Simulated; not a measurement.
## Scatterers in a linear As chain

Wanted: T(E), conductance and thermopower of the chain with each of a few defects.

Method: DFT PBE, plane waves, PAW; relaxation of a chain's period, in the first sound run; inputs show where later runs differ.

## 1. The structure

The cell holds 1 atom: 1 As. Cell: a = 7.500 Å, b = 7.500 Å, c = 2.213 Å, α = 90.0°, β = 90.0°, γ = 90.0°. Vacuum lies along a and b. The structure's axis is c.

## 2. Relaxing the period

Band widths follow the bond lengths, so the chain is relaxed first. The atoms and the third cell vector are free; the box across stays fixed as vacuum. Moments are seeded so that a magnetic state can form if it lies lower. A Fermi-Dirac smearing is set since the result may be a metal. The pressure printed is a third of the stress's trace over the whole box, vacuum included; only the stress along the axis is relaxed.

Contents of input.yaml:

```yaml
crystal:
  lattice:
    - [7.5, 0.0, 0.0]
    - [0.0, 7.5, 0.0]
    - [0.0, 0.0, 2.2134]
  atoms:
    - { symbol: As, position: [0.5, 0.5, 0.0], spin: 0.3 }
magnetization:
  spin_polarized: true
kpoints:
  mp_grid: { grid: [1, 1, 37] }
scf:
  occupations: { method: fermi_dirac, width: 0.05 }
hamiltonian:
  xc: pbe
relax:
  cell: { fix: [a, b, alpha, beta, gamma] }
  max_steps: 60
```

The run is started by

```
> dft run input.yaml --threads 4 --pin off --max-ram 8192MiB --backend cpu --events-out ev --progress --plain --runs-dir out
```

Numbers of over 12 decimals in the logs are rounded to 6 here.

Log:

```text
Engine: dft, aarch64-unknown-linux-gnu
Pseudopotentials: kind: paw
Pseudopotential: As, paw, valence charge 15, recommended cutoff 420 eV (normal), As.paw
Functional definition: PBE
  parameter kappa = 0.804
  parameter beta = 0.066725
  exchange = pbe_x(kappa = kappa, mu = beta*pi^2/3)
  correlation = pbe_c(beta = beta)
Crystal: 1 atoms, lattice volume = 124.504 Å³
Basis set: ecut = 420 eV, 2463 PW (Γ), exchange–correlation on 108×108×30 points (8 copies of the dense FFT grid, shifted against one another)
Bands: 12, of which v1, the nominal top of the filled ones, is band 8 counted from 1 (7 counted from 0)
Symmetry: 16 space group operations
Space group: P4/mmm (ITA 123), of the structure as read, at distance tolerance 5.0e-5 Å
Magnetic group: BNS 123.339 (UNI 999), of the structure as read, at distance tolerance 5.0e-5 Å
k-points: 19 of 37
Non-local potential: As, projectors of the file, l = 0: 2, l = 1: 2, l = 2: 3, l = 3: 1
PAW form: soft (Blöchl's): semilocal exchange-correlation on the pseudo side does not see the compensation charge
PAW one-centre angular grid: As, 590 points (default); XC on 64 Gauss nodes
Initial density: superposition of atomic densities (neutral atoms: chi_scale 0, normalization atom)
Starting moments: Σ|m| = 0.3 μB on 1 of 1 site
Initial wavefunctions: pseudopotential atomic-orbital guess
Functional: x = pbe(κ = 0.804, μ = 0.219515), c = pbe(β = 0.066725)
iter 1 solved again at ethr=7.43e-4 eV; its pass at ethr=3.10e-3 eV (dr2=1.11e-1 eV) is discarded
SCF iter   1: F=—  HF=-4854.969137 eV  |F-HF|=—  |Δ(HF+E_count)|=         —  Δρ=1.06e-2 (↑1.06e-2 ↓1.04e-2)  dr2=1.14e-1  dr2_m=1.11e-1  M=0.046 μB ∫|m|=0.046 μB  β_m=0.30  ethr=7.43e-4  ⟨swp⟩=1.0  Hψ=3524  notcnv=0
preconditioner: auto → LDOS  [metal: Δε(μ)=0.100 eV  Ē_g=10.072 eV  σ=0.050 eV  W_gap=0.43  n_scr=20 (ndim 8)  ℏωp=6.8 eV  f_vac=0.683  D(μ)=0.82/eV (n_scr^D=4)]
spin=Collinear: LDOS preconditioning applied to the charge; magnetization (m = ρ↑ − ρ↓) channel mixes plain (no charge-response kernel on spin).
SCF iter   2: F=—  HF=-4854.951685 eV  |F-HF|=—  |Δ(HF+E_count)|=   1.75e-2  Δρ=7.44e-3 (↑7.44e-3 ↓7.27e-3)  dr2=5.41e-2  dr2_m=5.49e-2  M=0.039 μB ∫|m|=0.039 μB  β_m=0.30  ethr=7.43e-4  ⟨swp⟩=2.0  Hψ=590  notcnv=0
SCF iter   3: F=—  HF=-4854.935382 eV  |F-HF|=—  |Δ(HF+E_count)|=   1.63e-2  Δρ=4.94e-3 (↑4.94e-3 ↓4.93e-3)  dr2=2.12e-3  dr2_m=2.72e-2  M=0.033 μB ∫|m|=0.033 μB  β_m=0.30  ethr=3.61e-4  ⟨swp⟩=2.7  Hψ=766  notcnv=0
SCF iter   4: F=—  HF=-4854.938156 eV  |F-HF|=—  |Δ(HF+E_count)|=   2.77e-3  Δρ=3.50e-3 (↑3.42e-3 ↓3.50e-3)  dr2=9.09e-4  dr2_m=1.35e-2  M=0.028 μB ∫|m|=0.028 μB  β_m=0.30  ethr=1.41e-5  ⟨swp⟩=2.4  Hψ=714  notcnv=0
SCF iter   5: F=—  HF=-4854.939345 eV  |F-HF|=—  |Δ(HF+E_count)|=   1.19e-3  Δρ=2.48e-3 (↑2.38e-3 ↓2.48e-3)  dr2=3.63e-5  dr2_m=6.72e-3  M=0.024 μB ∫|m|=0.024 μB  β_m=0.30  ethr=6.06e-6  ⟨swp⟩=2.1  Hψ=694  notcnv=0
SCF iter   6: F=—  HF=-4854.939867 eV  |F-HF|=—  |Δ(HF+E_count)|=   5.22e-4  Δρ=1.71e-3 (↑1.71e-3 ↓1.71e-3)  dr2=3.70e-6  dr2_m=3.35e-3  M=0.020 μB ∫|m|=0.020 μB  β_m=0.30  ethr=2.42e-7  ⟨swp⟩=2.0  Hψ=744  notcnv=0
SCF iter   7: F=—  HF=-4854.940149 eV  |F-HF|=—  |Δ(HF+E_count)|=   2.82e-4  Δρ=1.21e-3 (↑1.21e-3 ↓1.21e-3)  dr2=5.31e-7  dr2_m=1.67e-3  M=0.017 μB ∫|m|=0.017 μB  β_m=0.30  ethr=2.47e-8  ⟨swp⟩=2.5  Hψ=749  notcnv=0
Mixer restart at iter 7: flushing history
spin-set hold released at iteration 7 (site moments contracting): the magnetisation degrees of freedom join the quasi-Newton model from the next iteration; the mixer history was flushed
SCF iter   8: F=—  HF=-4854.940299 eV  |F-HF|=—  |Δ(HF+E_count)|=   1.51e-4  Δρ=8.59e-4 (↑8.59e-4 ↓8.57e-4)  dr2=3.33e-7  dr2_m=8.40e-4  M=0.014 μB ∫|m|=0.015 μB  β_m=0.65  ethr=3.54e-9  ⟨swp⟩=2.0  Hψ=651  notcnv=0
SCF iter   9: F=—  HF=-4854.940499 eV  |F-HF|=—  |Δ(HF+E_count)|=   2.00e-4  Δρ=6.27e-5 (↑5.97e-5 ↓6.27e-5)  dr2=2.42e-8  dr2_m=4.26e-6  M=0.006 μB ∫|m|=0.006 μB  β_m=0.82  ethr=2.22e-9  ⟨swp⟩=3.0  Hψ=860  notcnv=0
SCF iter  10: F=—  HF=-4854.940520 eV  |F-HF|=—  |Δ(HF+E_count)|=   2.13e-5  Δρ=3.47e-5 (↑3.44e-5 ↓3.47e-5)  dr2=1.78e-8  dr2_m=1.36e-6  M=0.003 μB ∫|m|=0.003 μB  β_m=0.91  ethr=1.62e-10  ⟨swp⟩=5.0  Hψ=1552  notcnv=0
SCF iter  11: F=—  HF=-4854.940526 eV  |F-HF|=—  |Δ(HF+E_count)|=   5.23e-6  Δρ=9.39e-6 (↑8.78e-6 ↓9.39e-6)  dr2=5.29e-8  dr2_m=8.06e-8  M=0.001 μB ∫|m|=0.001 μB  β_m=0.77  ethr=1.19e-10  ⟨swp⟩=5.0  Hψ=1551  notcnv=0
SCF iter  12: F=—  HF=-4854.940526 eV  |F-HF|=—  |Δ(HF+E_count)|=   9.74e-8  Δρ=2.12e-6 (↑2.12e-6 ↓2.07e-6)  dr2=1.30e-10  dr2_m=4.97e-9  M=0.000 μB ∫|m|=0.000 μB  β_m=0.88  ethr=1.19e-10  ⟨swp⟩=4.2  Hψ=1379  notcnv=0
SCF iter  13: F=-4854.940526 eV  HF=-4854.940526 eV  |F-HF|=1.91e-11  |Δ(HF+E_count)|=   2.17e-8  Δρ=1.11e-7 (↑1.11e-7 ↓8.56e-8)  dr2=1.86e-11  dr2_m=8.22e-12  M=0.000 μB ∫|m|=0.000 μB  ethr=1.00e-12  ⟨swp⟩=3.8  Hψ=1232  notcnv=0
WARN: the starting moments were not kept: the SCF closed with an absolute magnetisation of 6.2e-6 μB, where they sum to 0.3 μB in size (1 site). That is at most 0.1 of that sum. Measured as dr2_m measures the in/out step, that magnetisation stands 5.0e-12 eV from none, at or under the dr2_threshold of 1.0e-7 eV: it is no larger than a step whose dr2_m would equal this threshold. The system may hold no moment; this SC [...]
SCF 1 converged in 13 iterations: F = -4854.940526 eV  dr2 = 1.86e-11
  greatest PAW one-centre occupation: 0.999 electrons in one spin orbital (limit 2), on the As atom at site 0 (counted from 0), in its partial waves of l = 2
relax step   1: F+E_penalty+E_count = -4854.94052579 eV  Δ(F+E_penalty+E_count) = +0.000e0 eV  max|allowed force component| = 0.000e0 eV/Å  Δτ_max = 0.0000 Å  P = +1.864 GPa  Ω = 124.504 Å³  fix = [a, b, alpha, beta, gamma]  reactions: a +0.123, b +0.123 GPa  (13 SCF iters, dr2 threshold 1.00e-7 eV, accepted)
Crystal: 1 atoms, lattice volume = 129.281 Å³
Basis set: ecut = 420 eV, 2527 PW (Γ), exchange–correlation on 108×108×30 points (8 copies of the dense FFT grid, shifted against one another)
Initial density: handed on by an earlier stage of this run
Starting moments: Σ|m| = 0.3 μB on 1 of 1 site; this step starts from the density that it was given
Initial wavefunctions: those handed on with the density
iter 1 solved again at ethr=5.95e-5 eV; its pass at ethr=3.10e-3 eV (dr2=8.92e-3 eV) is discarded
[...]
iter 7 did not close the SCF: its close was put off for a magnetic moment that had not settled (scf_convergence_deferred on its scf_iter line)
SCF iter   7: F=-4855.031716 eV  HF=-4855.031716 eV  |F-HF|=2.82e-11  |Δ(HF+E_count)|=  5.22e-10  Δρ=1.19e-7 (↑1.15e-7 ↓1.19e-7)  dr2=1.54e-12  dr2_m=1.59e-11  M=-0.000 μB ∫|m|=0.000 μB  β_m=0.96  ethr=1.00e-12  ⟨swp⟩=1.0  Hψ=1239  notcnv=0
SCF iter   8: F=-4855.031716 eV  HF=-4855.031716 eV  |F-HF|=0.00e0  |Δ(HF+E_count)|=  6.64e-11  Δρ=8.99e-9 (↑8.99e-9 ↓6.38e-9)  dr2=3.43e-14  dr2_m=6.32e-14  M=-0.000 μB ∫|m|=0.000 μB  ethr=1.00e-12  ⟨swp⟩=1.0  Hψ=1116  notcnv=0
the starting moments were not kept: the SCF closed with an absolute magnetisation of 6.7e-7 μB, where they sum to 0.3 μB in size (1 site). That is at most 0.1 of that sum. Measured as dr2_m measures the in/out step, that magnetisation stands 6.4e-14 eV from none, at or under the dr2_threshold of 1.0e-7 eV: it is no larger than a step whose dr2_m would equal this threshold.
SCF 3 converged in 8 iterations: F = -4855.031716 eV  dr2 = 3.43e-14
relax step   3: F+E_penalty+E_count = -4855.03171625 eV  Δ(F+E_penalty+E_count) = -3.221e-3 eV  max|allowed force component| = 0.000e0 eV/Å  Δτ_max = 0.0000 Å  P = +0.187 GPa  Ω = 130.197 Å³  energy of the carried Pulay correction = -1.198e-4 eV  fix = [a, b, alpha, beta, gamma]  reactions: a +0.127, b +0.127 GPa  (8 SCF iters, dr2 threshold 1.00e-7 eV, accepted)
[...]
relax step   4: F+E_penalty+E_count = -4855.03232557 eV  Δ(F+E_penalty+E_count) = -6.093e-4 eV  max|allowed force component| = 0.000e0 eV/Å  Δτ_max = 0.0000 Å  P = +0.114 GPa  Ω = 130.710 Å³  energy of the carried Pulay correction = -1.303e-4 eV  fix = [a, b, alpha, beta, gamma]  reactions: a +0.127, b +0.127 GPa  (7 SCF iters, dr2 threshold 1.00e-7 eV, accepted)
[...]
relax step   5: F+E_penalty+E_count = -4855.03238193 eV  Δ(F+E_penalty+E_count) = -5.636e-5 eV  max|allowed force component| = 0.000e0 eV/Å  Δτ_max = 0.0000 Å  P = +0.090 GPa  Ω = 130.897 Å³  energy of the carried Pulay correction = -1.341e-4 eV  fix = [a, b, alpha, beta, gamma]  reactions: a +0.127, b +0.127 GPa  (7 SCF iters, dr2 threshold 1.88e-8 eV, accepted)
Basis set: ecut = 420 eV, 2527 PW (Γ), exchange–correlation on 108×108×32 points (8 copies of the dense FFT grid, shifted against one another)
Initial wavefunctions: pseudopotential atomic-orbital guess (no wavefunctions were taken with the density)
iter 1 solved again at ethr=4.60e-7 eV; its pass at ethr=3.10e-3 eV (dr2=6.90e-5 eV) is discarded
SCF iter   1: F=—  HF=-4855.032550 eV  |F-HF|=—  |Δ(HF+E_count)|=         —  Δρ=1.33e-5 (↑1.33e-5 ↓1.33e-5)  dr2=9.17e-8  dr2_m=8.35e-13  M=-0.000 μB ∫|m|=0.000 μB  β_m=0.30  ethr=4.60e-7  ⟨swp⟩=2.8  Hψ=3872  notcnv=0
eigensolver tolerance schedule: the retry pair's looser diagonalisation over-reported the residual by 751.72 of it (diagonalisation noise at 0.13 of the residual, at the tolerance the schedule requests for it); recorded, not acted on — ethr = c·dr2/N_el stays at c = 1.0e-1
preconditioner: auto → Resta (q_TF=auto, 1.901 Å⁻¹)  ε∞=1.4  [insulator: Δε(μ)=0.390 eV  Ē_g=10.931 eV  σ=0.050 eV  W_gap=0.74  n_scr=20 (ndim 8)  ℏωp=7.3 eV  f_vac=0.697  D(μ)=1.22/eV (n_scr^D=8)  ε∞_Penn≈1.4  vacuum switching on, ρ_ref=8.7e-3 e/Å³]
spin=Collinear: Resta preconditioning applied to the charge; magnetization (m = ρ↑ − ρ↓) channel mixes plain (no charge-response kernel on spin).
SCF iter   2: F=—  HF=-4855.032567 eV  |F-HF|=—  |Δ(HF+E_count)|=   1.71e-5  Δρ=9.59e-6 (↑9.58e-6 ↓9.59e-6)  dr2=5.92e-8  dr2_m=6.02e-13  M=-0.000 μB ∫|m|=0.000 μB  β_m=0.49  ethr=6.11e-10  ⟨swp⟩=2.3  Hψ=764  notcnv=0
SCF iter   3: F=—  HF=-4855.032581 eV  |F-HF|=—  |Δ(HF+E_count)|=   1.41e-5  Δρ=2.74e-6 (↑2.73e-6 ↓2.74e-6)  dr2=6.31e-9  dr2_m=2.37e-13  M=-0.000 μB ∫|m|=0.000 μB  β_m=0.54  ethr=3.94e-10  ⟨swp⟩=2.0  Hψ=746  notcnv=0
SCF iter   4: F=—  HF=-4855.032582 eV  |F-HF|=—  |Δ(HF+E_count)|=   4.64e-7  Δρ=5.69e-7 (↑5.64e-7 ↓5.69e-7)  dr2=4.27e-10  dr2_m=1.02e-13  M=-0.000 μB ∫|m|=0.000 μB  β_m=0.65  ethr=4.20e-11  ⟨swp⟩=2.0  Hψ=560  notcnv=0
SCF iter   5: F=-4855.032582 eV  HF=-4855.032582 eV  |F-HF|=1.08e-10  |Δ(HF+E_count)|=   4.97e-7  Δρ=4.28e-8 (↑3.95e-8 ↓4.28e-8)  dr2=3.98e-12  dr2_m=3.30e-14  M=-0.000 μB ∫|m|=0.000 μB  ethr=1.00e-12  ⟨swp⟩=4.2  Hψ=2022  notcnv=0
the starting moments were not kept: the SCF closed with an absolute magnetisation of 5.3e-7 μB, where they sum to 0.3 μB in size (1 site). That is at most 0.1 of that sum. Measured as dr2_m measures the in/out step, that magnetisation stands 4.0e-14 eV from none, at or under the dr2_threshold of 1.0e-11 eV: it is no larger than a step whose dr2_m would equal this threshold.
SCF 6 converged in 5 iterations: F = -4855.032582 eV  dr2 = 3.98e-12
relax step   6: F+E_penalty+E_count = -4855.03258230 eV  Δ(F+E_penalty+E_count) = -2.004e-4 eV  max|allowed force component| = 0.000e0 eV/Å  Δτ_max = 0.0000 Å  P = +0.093 GPa  Ω = 130.897 Å³  fix = [a, b, alpha, beta, gamma]  reactions: a +0.128, b +0.128 GPa  stress off target by 2.24e-2 GPa on what of the cell is left free  SCF on the basis re-selected at this cell (its energy is not comparable with the rows above)  (5 SCF iters)
basis re-selected at this cell: Δ(F+E_penalty+E_count) = -2.004e-4 eV, ΔP = +0.002 GPa vs the last step (what re-selecting the basis moved, of the pressure what is left beyond the Pulay correction that the steps carried, after the strain that the cell walked since its last selection, with what the two solves' SCF thresholds leave and, on support functions, any second-order correction that the steps lacked; it is no measure of the basis error at this ecutwfc). The dense FFT grid was sized anew with the basis: this SCF ran on 54×54×16 points, the steps before it on 54×54×15, so part of this shift can come from that change (see relax.cell in the input reference). [rest of the remark cut]
SCF converged after 5 iterations
Magnetization: -0.0000 μB (7.5000 up, 7.5000 down)
Absolute magnetization: 0.0000 μB (∫|ρ↑−ρ↓|, with the PAW one-centre terms)
Spin contamination: 0.0000 ħ² per cell (⟨S²⟩ above its minimum at these occupations)
Per-site moments (μB) at R_I (Å): [(-2.2400374261382243e-7, 0.959913)]
Free energy (F): -4855.032582 eV
Harris-Foulkes:  -4855.032582 eV  (|F-HF|=1.08e-10)
Internal energy: -4855.023358 eV  (E = F + TS)
E sigma→0 (E₀):  -4855.027970 eV
Entropy (-TS):   -0.009224 eV (-9.224 meV/atom)
Fermi energy:    -2.631539 eV
--- Per-component energies (eV) ---
  E_band       = -421.612843
  E_kinetic    = 101.106998
  E_local      = -4024.838926  (includes V_loc(G=0)·N_el)
  E_nonlocal   = -670.856736
  E_hartree    = 2008.464389
  E_xc         = -77.806159
  E_vxc        = -77.182128  (∫ρ·V_xc dr)
  E_paw        = -1834.435654  (= ΣΔE_a)
  E_vpaw       = 233.229109  (= ΣTr[D̂ρ^β])
  E_aug_tail   = 0.000009  (compensation charges beyond the density's cutoff)
  E_ewald      = -356.657278
  E_smearing   = -0.009224  (= −TS)
  E_closure    = 0.000000  (closes the sum)
  Σ components = -4855.032582   (vs F -4855.032582, Δ=0.00e0)
--- Forces (eV/Å), atoms counted from 1 ---
  atom   1  As     0.00000000     0.00000000     0.00000000
  max |Σ_I F_I| component: 1.58e-30 eV/Å
--- Stress (GPa, compression-positive) ---
        0.127698       0.000000       0.000000
        0.000000       0.127698       0.000000
        0.000000       0.000000       0.022364
  P = ⅓ Tr σ = 0.0926 GPa (0.926 kbar)
--- Relaxed structure (5 steps of the walk, 5 accepted, 1 SCFs on fresh bases) ---
  F+E_penalty+E_count = -4855.03258230 eV   max|allowed force component| = 0.000e0 eV/Å   (the final SCF, on the basis selected at the relaxed cell)
  cell:  # Å, volume = 130.8972 Å³
    - [7.5, 0.0, 0.0]
    - [0.0, 7.5, 0.0]
    - [0.0, 0.0, 2.327062]
  atoms:
    - { symbol: As, position: [0.5, 0.5, 0.0] }
```

Run time: 5.6 s. Hardware: 4 threads of Arm Neoverse V2, shared host; peak memory 0.39 GiB; 20 s of CPU time.

Step by step:

```tsv
step	energy less that of the first step (eV)	largest force component (eV/Å)	pressure (GPa)	volume (Å³)
1	0.0000	0.0000	1.86	124.50
2	-0.0880	0.0000	0.37	129.28
3	-0.0912	0.0000	0.19	130.20
4	-0.0918	0.0000	0.11	130.71
5	-0.0919	0.0000	0.09	130.90
6*	-0.0921	0.0000	0.09	130.90
```

Relaxation steps marked * repeat the geometry before them on a plane-wave basis chosen anew for their cell, so energy and pressure can jump there.

```tsv
cell as run	before	after	change
c (Å)	2.213	2.327	+5.1 %
```

Final coordinates:

```xyz
1
Lattice="7.5000 0.0000 0.0000 0.0000 7.5000 0.0000 0.0000 0.0000 2.3271" Properties=species:S:1:pos:R:3
As    3.7500    3.7500    0.0000
```

Numbers from this step:

```
energy at zero smearing    : -4855.0280 eV
cell length along the wire : 2.327 Å
```

The cell's length comes to 2.327 Å with no moment.

## 3. The wire at its relaxed period

This step: DFT PBE, plane waves, PAW; channels and complex bands of a perfect chain.

At the relaxed period the Bloch states of the perfect chain are found at each energy: those that move forward count the open channels, and those that decay describe how a disturbance dies away inside the wire itself. An energy step of 0.035 eV is under the 0.039 eV that the program asks for its thermal average at 300 K.

Contents of input.yaml:

```yaml
crystal:
  lattice:
    - [7.5, 0.0, 0.0]
    - [0.0, 7.5, 0.0]
    - [0.0, 0.0, 2.3270618948]
  atoms:
    - { symbol: As, position: [0.5, 0.5, 0.0] }
kpoints:
  mp_grid: { grid: [1, 1, 35] }
scf:
  occupations: { method: fermi_dirac, width: 0.05 }
hamiltonian:
  xc: pbe
output:
  transmission:
    e_range: [-2, 2]
    de: 0.035
    kmesh: [1, 1]
    reduced_basis: true
    leads: [[0, 0]]
```

Log:

```text
[...]
Crystal: 1 atoms, lattice volume = 130.897 Å³
Basis set: ecut = 420 eV, 2527 PW (Γ)
Bands: 12, of which v1, the nominal top of the filled ones, is band 8 counted from 1 (7 counted from 0)
Symmetry: 16 space group operations
[...]
k-points: 18 of 35
[...]
SCF iter   1: F=—  HF=-4855.039492 eV  |F-HF|=—  |Δ(HF+E_count)|=         —  Δρ=1.01e-3  dr2=3.16e-3  ethr=1.77e-3  ⟨swp⟩=5.9  Hψ=1264  notcnv=0
[...]
SCF iter   6: F=-4855.039789 eV  HF=-4855.039789 eV  |F-HF|=3.47e-9  |Δ(HF+E_count)|=   2.39e-7  Δρ=1.89e-6  dr2=4.49e-9  ethr=6.67e-10  ⟨swp⟩=5.1  Hψ=877  notcnv=0
SCF 1 converged in 6 iterations: F = -4855.039789 eV  dr2 = 4.49e-9
[...]
transmission: 3 of 18 steps passed
transmission: 6 of 18 steps passed
[...]
transmission: 18 of 18 steps passed
SCF converged after 6 iterations
Free energy (F): -4855.039789 eV
[...]
Internal energy: -4855.032169 eV  (E = F + TS)
E sigma→0 (E₀):  -4855.035979 eV
Entropy (-TS):   -0.007620 eV (-7.620 meV/atom)
Fermi energy:    -2.713511 eV
[...]
--- Band table (eV; the first three rows and the last of 18) ---
  k-point 0: bands = [... 4 lower, -38.1393, -15.2223, -4.9140, -4.9140, 0.9433, 2.6330, 3.8263, 4.2441]
  k-point 1: bands = [... 4 lower, -38.1403, -15.2003, -4.8915, -4.8915, 0.9653, 2.6556, 3.8486, 4.2666]
  k-point 2: bands = [... 4 lower, -38.1434, -15.1344, -4.8239, -4.8239, 1.0311, 2.7231, 3.9156, 4.3340]
  k-point 17: bands = [... 4 lower, -38.0749, -8.9221, -7.6764, 0.0459, 0.0459, 4.9843, 4.9843, 7.4536]
--- Transmission ---
  basis      : 497 plane waves across, 3 finite elements along
  points     : 1, standing for a mesh of 1 x 1
  filling    : by the input's occupations and mesh, since the crystals that have channels conduct as metals do. If one of these is a semiconductor, that mesh has misplaced its level
  energies   : 115 from -2.000000 to 1.990000 eV about the Fermi level, 0.035000 eV apart; the leads are filled to 0.000000 eV, and channels, transmission and decay are at -0.005000 eV
  crystal 0  : As1, at the sites [0, 0], period 2.3271 Å: whole cells are its period
    offset         : up to 0.0000 Å between an atom of the period and one for which it stands
    filled         : 23.8 meV under the level at which it is neutral
    channels       : 3.000000e0 a spin
    conductance    : 4.1323e14 S/m² at 300 K; may be off by some 0.0 % by where its bands' edges are placed, 0.0 % from the distance to neutral
```

Elapsed: 5.3 s, on 4 threads; peak memory 0.42 GiB; 18 s of CPU time.

Numbers from this step:

```yaml
energy_at_zero_smearing: -4855.0360 eV
channels_at_the_energy_nearest_the_fermi_level_one_spin: 3
conductance_of_the_lead_as_this_run_defines_it: 3.000 G₀
band_gap: 0 eV
```

The open channels of the lead, one spin stays at 3 for energy from -2 to 1.99 eV.

The slowest values at each energy, most degenerate partners merged, listed up to 1.5 1/Å. Table of Im kz of the slowest decaying states by energy, zero at the Fermi level:

```tsv
energy (eV)	decay 1 (Å⁻¹)	decay 2 (Å⁻¹)	decay 3 (Å⁻¹)	decay 4 (Å⁻¹)
-2.000	1.23	1.39	-	-
-1.790	1.21	1.37	1.49	-
-1.615	1.19	1.36	1.47	1.49
-1.405	1.16	1.34	1.45	1.47
-1.195	1.14	1.31	1.44	1.46
-0.985	1.11	1.29	1.42	1.44
-0.810	1.09	1.28	1.40	1.42
-0.600	1.07	1.25	1.38	1.40
-0.390	1.04	1.23	1.36	1.38
-0.215	1.02	1.21	1.34	1.37
-0.005	0.988	1.19	1.32	1.35
0.205	0.960	1.17	1.30	1.33
0.415	0.930	1.14	1.28	1.31
0.590	0.905	1.12	1.26	1.29
0.800	0.873	1.10	1.24	1.27
1.010	0.841	1.07	1.21	1.25
1.185	0.813	1.05	1.19	1.23
1.395	0.777	1.02	1.17	1.21
1.605	0.741	0.994	1.15	1.18
1.815	0.702	0.966	1.12	1.16
```

By hand: the program gives 4.1323 × 10^14 S/m² over the cell's cross-section of 56.25 Å² = 5.625 × 10^-19 m², so one cell conducts 2.324 × 10^-4 S. Divided by G0 = 2e²/h = 7.748 × 10^-5 S this is 3.00 G0, a resistance of 4.30 kΩ.

At the computed energy nearest the Fermi level there are 3 channels a spin, and the thermal average gives 3.00 G₀.

[end of part 1 of 4]

[Logs are printed without paths, hosts, clocks, repeated set-up lines and the standing remarks that a program may print on its own settings, such as how far it seeks lower states.]

[Hosts, paths, dates, database ids (printed as entryN), source tags and the programs' standing remarks are cut or masked in the printed files.]
